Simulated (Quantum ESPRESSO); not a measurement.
# CsI (caesium chloride type): gap and tunnelling decay against the lattice constant, part 2 of 4

How does squeezing or stretching CsI (caesium chloride type) change its quality as a tunnel barrier?

Quantum ESPRESSO 7.5; plane-wave DFT, PBE, GBRV ultrasoft pseudopotentials.

So far: The structure; Self-consistent run, a = 4.319 Å.

The structure was built from a prototype and need not be the compound's stable phase.

## 3. Complex bands with pwcond.x, a = 4.319 Å

Level of this step: complex band structure by pwcond; plane-wave DFT, PBE, GBRV ultrasoft pseudopotentials (Quantum ESPRESSO).

ikind = 0 solves one period of the crystal for all kz, real and complex, at each energy and k across. ewind and epsproj trim the two-dimensional plane-wave basis; nz1 sets the subslabs.

a0.cbs.in

```
&inputcond
  outdir = './out'
  prefixl = 'a0.scf'
  band_file = 'a0.cbs'
  ikind = 0
  ewind = 4.0
  epsproj = 1e-05
  nz1 = 7
  energy0 = 5.5
  denergy = -0.22
/
3
  0.00000000 0.00000000 1.00000000
  0.50000000 0.00000000 1.00000000
  0.50000000 0.50000000 1.00000000
31
```

On the command line:

```sh
OMP_NUM_THREADS=1 mpirun -n 2 pwcond.x -in a0.cbs.in > a0.cbs.out
```

The program printed:

```text
[banner, memory and clock lines left out]
Program PWCOND v.7.5 starts

          URL

     ./out/a0.scf.save/

     IMPORTANT: XC functional enforced from input :
     Exchange-correlation= PBE
                           (   1   4   3   4   0   0   0)
     Any further DFT definition will be discarded
     Please, verify this is what you really want

     Check: negative core charge=   -0.000002
     Reading collected, re-writing distributed wavefunctions

===== INPUT FILE containing the left lead =====

     GEOMETRY:

     lattice parameter (alat)  =       8.1617  a.u.
     the volume                =     543.6836 (a.u.)^3
     the cross section         =      66.6138 (a.u.)^2
     l of the unit cell        =       1.0000 (alat)
     number of atoms/cell      =            2
     number of atomic types    =            2

     crystal axes: (cart. coord. in units of alat)
               a(1) = (  1.0000  0.0000  0.0000 )
               a(2) = (  0.0000  1.0000  0.0000 )
               a(3) = (  0.0000  0.0000  1.0000 )

   Cartesian axes

     site n.     atom                  positions (alat units)
          1        Cs     tau(  1)=(  0.0000  0.0000  1.0000  )
          2        I      tau(  2)=(  0.5000  0.5000  0.5000  )

     nr1s                      =           36
     nr2s                      =           36
     nr3s                      =           36
     nr1sx                     =           36
     nr2sx                     =           36
     nr3sx                     =           36
     nr1                       =           40
     nr2                       =           40
     nr3                       =           40
     nr1x                      =           40
     nr2x                      =           40
     nr3x                      =           40

 _______________________________
  Radii of nonlocal spheres:

     type       ibeta     ang. mom.          radius (alat units)
       Cs         1         0                    0.2838
       Cs         2         0                    0.2838
       Cs         3         1                    0.2838
       Cs         4         1                    0.2838
       Cs         5         2                    0.2838
       Cs         6         2                    0.2838
       I          1         0                    0.3028
       I          2         0                    0.3028
       I          3         1                    0.3028
       I          4         1                    0.3028
       I          5         2                    0.3028
       I          6         2                    0.3028
----- General information -----

----- Complex band structure calculation -----

     nrx                       =           36
     nry                       =           36
     nz1                       =            7

     energy0               =         5.5E+00
     denergy               =        -2.2E-01
     nenergy               =         31
     ecut2d                =         4.0E+01
     ewind                 =         4.0E+00
     epsproj               =         1.0E-05

     number of k_|| points=    3
                       cryst. coord.
        k(    1) = (   0.0000000   0.0000000), wk =   0.3333333
        k(    2) = (   0.5000000   0.0000000), wk =   0.3333333
        k(    3) = (   0.5000000   0.5000000), wk =   0.3333333
----- Information about left lead -----

     nocros                   =           18
     noins                    =           18
     norb                     =           54
     norbf                    =           54
     nrz                      =           36

      iorb      type   ibeta   ang. mom.   m       position (alat)
        1        1       1        0        1   taunew(   1)=(  0.0000  0.0000  0.0000)
        2        1       2        0        1   taunew(   2)=(  0.0000  0.0000  0.0000)
        3        1       3        1        1   taunew(   3)=(  0.0000  0.0000  0.0000)
        4        1       3        1        2   taunew(   4)=(  0.0000  0.0000  0.0000)
        5        1       3        1        3   taunew(   5)=(  0.0000  0.0000  0.0000)
        6        1       4        1        1   taunew(   6)=(  0.0000  0.0000  0.0000)
        7        1       4        1        2   taunew(   7)=(  0.0000  0.0000  0.0000)
        8        1       4        1        3   taunew(   8)=(  0.0000  0.0000  0.0000)
        9        1       5        2        1   taunew(   9)=(  0.0000  0.0000  0.0000)
       10        1       5        2        2   taunew(  10)=(  0.0000  0.0000  0.0000)
       11        1       5        2        3   taunew(  11)=(  0.0000  0.0000  0.0000)
       12        1       5        2        4   taunew(  12)=(  0.0000  0.0000  0.0000)
       13        1       5        2        5   taunew(  13)=(  0.0000  0.0000  0.0000)
       14        1       6        2        1   taunew(  14)=(  0.0000  0.0000  0.0000)
       15        1       6        2        2   taunew(  15)=(  0.0000  0.0000  0.0000)
       16        1       6        2        3   taunew(  16)=(  0.0000  0.0000  0.0000)
       17        1       6        2        4   taunew(  17)=(  0.0000  0.0000  0.0000)
       18        1       6        2        5   taunew(  18)=(  0.0000  0.0000  0.0000)
       19        2       1        0        1   taunew(  19)=(  0.5000  0.5000  0.5000)
       20        2       2        0        1   taunew(  20)=(  0.5000  0.5000  0.5000)
       21        2       3        1        1   taunew(  21)=(  0.5000  0.5000  0.5000)
       22        2       3        1        2   taunew(  22)=(  0.5000  0.5000  0.5000)
       23        2       3        1        3   taunew(  23)=(  0.5000  0.5000  0.5000)
       24        2       4        1        1   taunew(  24)=(  0.5000  0.5000  0.5000)
       25        2       4        1        2   taunew(  25)=(  0.5000  0.5000  0.5000)
       26        2       4        1        3   taunew(  26)=(  0.5000  0.5000  0.5000)
       27        2       5        2        1   taunew(  27)=(  0.5000  0.5000  0.5000)
       28        2       5        2        2   taunew(  28)=(  0.5000  0.5000  0.5000)
       29        2       5        2        3   taunew(  29)=(  0.5000  0.5000  0.5000)
       30        2       5        2        4   taunew(  30)=(  0.5000  0.5000  0.5000)
       31        2       5        2        5   taunew(  31)=(  0.5000  0.5000  0.5000)
       32        2       6        2        1   taunew(  32)=(  0.5000  0.5000  0.5000)
       33        2       6        2        2   taunew(  33)=(  0.5000  0.5000  0.5000)
       34        2       6        2        3   taunew(  34)=(  0.5000  0.5000  0.5000)
       35        2       6        2        4   taunew(  35)=(  0.5000  0.5000  0.5000)
       36        2       6        2        5   taunew(  36)=(  0.5000  0.5000  0.5000)
       37        1       1        0        1   taunew(  37)=(  0.0000  0.0000  1.0000)
       38        1       2        0        1   taunew(  38)=(  0.0000  0.0000  1.0000)
       39        1       3        1        1   taunew(  39)=(  0.0000  0.0000  1.0000)
       40        1       3        1        2   taunew(  40)=(  0.0000  0.0000  1.0000)
       41        1       3        1        3   taunew(  41)=(  0.0000  0.0000  1.0000)
       42        1       4        1        1   taunew(  42)=(  0.0000  0.0000  1.0000)
       43        1       4        1        2   taunew(  43)=(  0.0000  0.0000  1.0000)
       44        1       4        1        3   taunew(  44)=(  0.0000  0.0000  1.0000)
       45        1       5        2        1   taunew(  45)=(  0.0000  0.0000  1.0000)
       46        1       5        2        2   taunew(  46)=(  0.0000  0.0000  1.0000)
       47        1       5        2        3   taunew(  47)=(  0.0000  0.0000  1.0000)
       48        1       5        2        4   taunew(  48)=(  0.0000  0.0000  1.0000)
       49        1       5        2        5   taunew(  49)=(  0.0000  0.0000  1.0000)
       50        1       6        2        1   taunew(  50)=(  0.0000  0.0000  1.0000)
       51        1       6        2        2   taunew(  51)=(  0.0000  0.0000  1.0000)
       52        1       6        2        3   taunew(  52)=(  0.0000  0.0000  1.0000)
       53        1       6        2        4   taunew(  53)=(  0.0000  0.0000  1.0000)
       54        1       6        2        5   taunew(  54)=(  0.0000  0.0000  1.0000)
    k slab    z(k)  z(k+1)     crossing(iorb=1,norb)
    1   0.0000 0.0278 0.0278   111111111111111111000000000000000000000000000000000000
    2   0.0278 0.0556 0.0278   111111111111111111000000000000000000000000000000000000
    3   0.0556 0.0833 0.0278   111111111111111111000000000000000000000000000000000000
    4   0.0833 0.1111 0.0278   111111111111111111000000000000000000000000000000000000
    5   0.1111 0.1389 0.0278   111111111111111111000000000000000000000000000000000000
    6   0.1389 0.1667 0.0278   111111111111111111000000000000000000000000000000000000
    7   0.1667 0.1944 0.0278   111111111111111111000000000000000000000000000000000000
    8   0.1944 0.2222 0.0278   111111111111111111111111111111111111000000000000000000
    9   0.2222 0.2500 0.0278   111111111111111111111111111111111111000000000000000000
   10   0.2500 0.2778 0.0278   111111111111111111111111111111111111000000000000000000
   11   0.2778 0.3056 0.0278   111111111111111111111111111111111111000000000000000000
   12   0.3056 0.3333 0.0278   000000000000000000111111111111111111000000000000000000
   13   0.3333 0.3611 0.0278   000000000000000000111111111111111111000000000000000000
   14   0.3611 0.3889 0.0278   000000000000000000111111111111111111000000000000000000
   15   0.3889 0.4167 0.0278   000000000000000000111111111111111111000000000000000000
   16   0.4167 0.4444 0.0278   000000000000000000111111111111111111000000000000000000
   17   0.4444 0.4722 0.0278   000000000000000000111111111111111111000000000000000000
   18   0.4722 0.5000 0.0278   000000000000000000111111111111111111000000000000000000
   19   0.5000 0.5278 0.0278   000000000000000000111111111111111111000000000000000000
   20   0.5278 0.5556 0.0278   000000000000000000111111111111111111000000000000000000
   21   0.5556 0.5833 0.0278   000000000000000000111111111111111111000000000000000000
   22   0.5833 0.6111 0.0278   000000000000000000111111111111111111000000000000000000
   23   0.6111 0.6389 0.0278   000000000000000000111111111111111111000000000000000000
   24   0.6389 0.6667 0.0278   000000000000000000111111111111111111000000000000000000
   25   0.6667 0.6944 0.0278   000000000000000000111111111111111111000000000000000000
   26   0.6944 0.7222 0.0278   000000000000000000111111111111111111111111111111111111
   27   0.7222 0.7500 0.0278   000000000000000000111111111111111111111111111111111111
   28   0.7500 0.7778 0.0278   000000000000000000111111111111111111111111111111111111
   29   0.7778 0.8056 0.0278   000000000000000000111111111111111111111111111111111111
   30   0.8056 0.8333 0.0278   000000000000000000000000000000000000111111111111111111
   31   0.8333 0.8611 0.0278   000000000000000000000000000000000000111111111111111111
   32   0.8611 0.8889 0.0278   000000000000000000000000000000000000111111111111111111
   33   0.8889 0.9167 0.0278   000000000000000000000000000000000000111111111111111111
   34   0.9167 0.9444 0.0278   000000000000000000000000000000000000111111111111111111
   35   0.9444 0.9722 0.0278   000000000000000000000000000000000000111111111111111111
   36   0.9722 1.0000 0.0278   000000000000000000000000000000000000111111111111111111
 ngper, shell number =          213          31
 ngper, n2d =          213         132
---  E-Ef =    5.5000000  k =    0.0000000   0.0000000
---  ie =          1  ik =          1
 Nchannels of the left tip =            2
 Right moving states:
   k1(2pi/a)   k2(2pi/a)   E-Ef (eV)
   0.1879432   0.0000000   5.5000000
   0.2705282   0.0000000   5.5000000
 Left moving states:
   k1(2pi/a)   k2(2pi/a)   E-Ef (eV)
  -0.1879432   0.0000000   5.5000000
  -0.2705282   0.0000000   5.5000000

---  E-Ef =    5.2800000  k =    0.0000000   0.0000000
---  ie =          2  ik =          1
 Nchannels of the left tip =            2
 Right moving states:
   k1(2pi/a)   k2(2pi/a)   E-Ef (eV)
   0.1614536   0.0000000   5.2800000
   0.2480428   0.0000000   5.2800000
 Left moving states:
   k1(2pi/a)   k2(2pi/a)   E-Ef (eV)
  -0.1614536   0.0000000   5.2800000
  -0.2480428   0.0000000   5.2800000
[... further energies and points left out ...]
---  E-Ef =   -0.8800000  k =    0.5000000   0.5000000
---  ie =         30  ik =          3
 Nchannels of the left tip =            1
 Right moving states:
   k1(2pi/a)   k2(2pi/a)   E-Ef (eV)
  -0.2226643  -0.0000000  -0.8800000
 Left moving states:
   k1(2pi/a)   k2(2pi/a)   E-Ef (eV)
   0.2226643  -0.0000000  -0.8800000

---  E-Ef =   -1.1000000  k =    0.5000000   0.5000000
---  ie =         31  ik =          3
 Nchannels of the left tip =            3
 Right moving states:
   k1(2pi/a)   k2(2pi/a)   E-Ef (eV)
  -0.1403725  -0.0000000  -1.1000000
  -0.1403725  -0.0000000  -1.1000000
  -0.2640838  -0.0000000  -1.1000000
 Left moving states:
   k1(2pi/a)   k2(2pi/a)   E-Ef (eV)
   0.1403725  -0.0000000  -1.1000000
   0.1403725  -0.0000000  -1.1000000
   0.2640838  -0.0000000  -1.1000000

Note: The following floating-point exceptions are signalling: IEEE_UNDERFLOW_FLAG IEEE_DENORMAL
Note: The following floating-point exceptions are signalling: IEEE_UNDERFLOW_FLAG IEEE_DENORMAL
```

It took 71 s on 2 MPI ranks of Intel Xeon Platinum 8559C (Emerald Rapids), shared host; peak memory 0.15 GiB.

This step gave:

| Quantity | Value |
| --- | --- |
| peak of the smallest κ at the zone centre | 0.251 Å⁻¹ |
| energy of the peak at the zone centre | 1.98 eV |
| peak of the smallest κ at (1/2, 0) | 0.415 Å⁻¹ |
| peak of the smallest κ at (1/2, 1/2) | 0.275 Å⁻¹ |

K across = (0, 0) in the cell's reciprocal vectors; values within 0.0025 1/Å of each other count once, columns are sorted by size at each energy, a dash where no further value was kept. Im kz of the slowest decaying states against energy, zero at the highest filled level of the SCF mesh:

```csv
energy (eV),decay 1 (Å⁻¹),decay 2 (Å⁻¹),decay 3 (Å⁻¹)
-1.10,0.553,0.593,1.20
-0.88,0.492,0.585,1.18
-0.66,0.404,0.576,1.15
-0.44,0.247,0.567,1.12
-0.22,0.558,1.09,1.15
0.00,0.048,0.148,0.547
0.22,0.129,0.389,0.536
0.44,0.169,0.506,0.525
0.66,0.196,0.512,0.594
0.88,0.216,0.499,0.674
1.10,0.23,0.485,0.785
1.32,0.24,0.47,0.827
1.54,0.247,0.455,0.829
1.76,0.25,0.438,0.791
1.98,0.251,0.42,0.75
2.20,0.249,0.401,0.707
2.42,0.244,0.381,0.66
2.64,0.236,0.359,0.61
2.86,0.225,0.335,0.554
3.08,0.209,0.311,0.492
3.30,0.187,0.284,0.421
3.52,0.154,0.256,0.334
3.74,0.101,0.212,0.226
3.96,0.193,0.746,1.18
4.18,0.153,0.732,1.15
4.40,0.098,0.717,1.12
4.62,0.701,1.08,1.14
4.84,0.684,1.05,1.12
5.06,0.666,1.02,1.09
5.28,0.1,0.647,0.983
5.50,0.133,0.627,0.946
```

K across = (1/2, 0) in the cell's reciprocal vectors; values within 0.0025 1/Å of each other count once, columns are sorted by size at each energy, a dash where no further value was kept. Im kz of the slowest decaying states against energy, zero at the highest filled level of the SCF mesh:

```csv
energy (eV),decay 1 (Å⁻¹),decay 2 (Å⁻¹),decay 3 (Å⁻¹)
-1.10,0.292,0.624,0.659
-0.88,0.11,0.543,0.685
-0.44,0.259,0.287,0.706
-0.22,0.164,0.33,0.709
0.00,0.018,0.255,0.362
0.22,0.305,0.313,0.385
0.44,0.339,0.403,0.7
0.88,0.38,0.423,0.494
1.10,0.393,0.427,0.518
1.32,0.402,0.429,0.536
1.76,0.412,0.422,0.554
1.98,0.415,0.557,0.581
2.42,0.392,0.414,0.544
2.64,0.376,0.412,0.524
3.08,0.334,0.403,0.482
3.30,0.306,0.397,0.459
3.52,0.273,0.39,0.435
3.96,0.172,0.372,0.381
4.18,0.064,0.349,0.354
4.62,0.247,0.269,0.336
4.84,0.164,0.211,0.321
5.28,0.078,0.286,0.322
5.50,0.139,0.265,0.28
```

K across = (1/2, 1/2) in the cell's reciprocal vectors; values within 0.0025 1/Å of each other count once, columns are sorted by size at each energy, a dash where no further value was kept. Im kz of the slowest decaying states against energy, zero at the highest filled level of the SCF mesh:

```csv
energy (eV),decay 1 (Å⁻¹),decay 2 (Å⁻¹),decay 3 (Å⁻¹)
-1.10,0.565,1.42,1.97
-0.88,0.121,0.559,1.40
-0.44,0.315,0.545,1.36
-0.22,0.363,0.537,1.34
0.00,0.009,0.4,0.528
0.22,0.129,0.43,0.518
0.44,0.174,0.454,0.508
0.88,0.227,0.485,0.49
1.10,0.243,0.473,0.504
1.32,0.255,0.459,0.515
1.76,0.27,0.429,0.531
1.98,0.273,0.413,0.537
2.42,0.274,0.375,0.543
2.64,0.271,0.354,0.544
3.08,0.26,0.304,0.541
3.30,0.252,0.275,0.537
3.52,0.241,0.531,0.966
3.96,0.148,0.212,0.514
4.18,0.053,0.192,0.502
4.62,0.137,0.468,0.836
4.84,0.092,0.445,0.811
5.28,0.381,0.763,1.35
5.50,0.336,0.74,1.32
```

## 4. Self-consistent run, a = 4.457 Å

a1.scf.in

```
&control
  prefix = 'a1.scf'
  outdir = './out'
  pseudo_dir = './pseudo'
  calculation = 'scf'
  tprnfor = .true.
/
&system
  ibrav = 0
  nat = 2
  ntyp = 2
  ecutwfc = 40
  ecutrho = 200
  occupations = 'fixed'
  nbnd = 12
/
&electrons
  conv_thr = 1e-09
  mixing_beta = 0.6
  electron_maxstep = 120
/
ATOMIC_SPECIES
  Cs  132.9055  cs_pbe_v1.uspp.F.UPF
  I   126.9045  i_pbe_v1.uspp.F.UPF
CELL_PARAMETERS angstrom
  4.45700000000000 0.00000000000000 0.00000000000000
  0.00000000000000 4.45700000000000 0.00000000000000
  0.00000000000000 0.00000000000000 4.45700000000000
ATOMIC_POSITIONS crystal
  Cs  0.000000000000 0.000000000000 0.000000000000
  I   0.500000000000 0.500000000000 0.500000000000
K_POINTS automatic
  6 6 6 0 0 0
```

On the command line:

```sh
OMP_NUM_THREADS=1 mpirun -n 2 pw.x -nk 2 -in a1.scf.in > a1.scf.out
```

The program printed:

```text
[banner, memory and clock lines left out]
Program PWSCF v.7.5 starts
[...]
Message from routine setup:
[...]
number of electrons       =        16.00
     number of Kohn-Sham states=           12
     kinetic-energy cutoff     =      40.0000  Ry
     charge density cutoff     =     200.0000  Ry
[...]
number of k points=    20
[...]
Dense  grid:    28425 G-vectors     FFT dimensions: (  40,  40,  40)
[...]
Starting wfcs are   17 randomized atomic wfcs
[...]
estimated scf accuracy    <       0.02739292 Ry
[...]
estimated scf accuracy    <       0.00201520 Ry
[...]
estimated scf accuracy    <       0.00022094 Ry
[...]
estimated scf accuracy    <       0.00000800 Ry
[...]
estimated scf accuracy    <       0.00000019 Ry
[...]
estimated scf accuracy    <          1.2E-09 Ry
[...]
highest occupied, lowest unoccupied level (ev):     3.7560    7.8342
!    total energy              =    -128.93823628 Ry
     estimated scf accuracy    <          7.3E-11 Ry
[...]
one-electron contribution =      -1.93150508 Ry
     hartree contribution      =       7.55061829 Ry
     xc contribution           =     -78.76725345 Ry
     ewald contribution        =     -55.79009603 Ry
     convergence has been achieved in   7 iterations
[...]
Total force =     0.000000     Total SCF correction =     0.000000
[...]
```

Elapsed: 5.7 s, on 2 MPI ranks; peak memory 0.2 GiB; 11 s of CPU time.

This step gave:

```
free energy                          : -1754.2941 eV
valence top, on the run's zero       : 3.756 eV
conduction bottom, on the run's zero : 7.834 eV
gap by band count                    : 4.078 eV
```

(Continued in part 3 of 4.)

[Logs are printed without paths, hosts, clocks, repeated set-up lines and the standing remarks that a program may print on its own settings, such as how far it seeks lower states.]

[Hosts, paths, dates, database ids (printed as entryN), source tags and the programs' standing remarks are cut or masked in the printed files.]

[Maps of the electrostatic potential energy from the unnamed code leave out the sawtooth potential of an applied field or a dipole correction, so their vacuum need not be flat; planar profiles and work functions include it.]
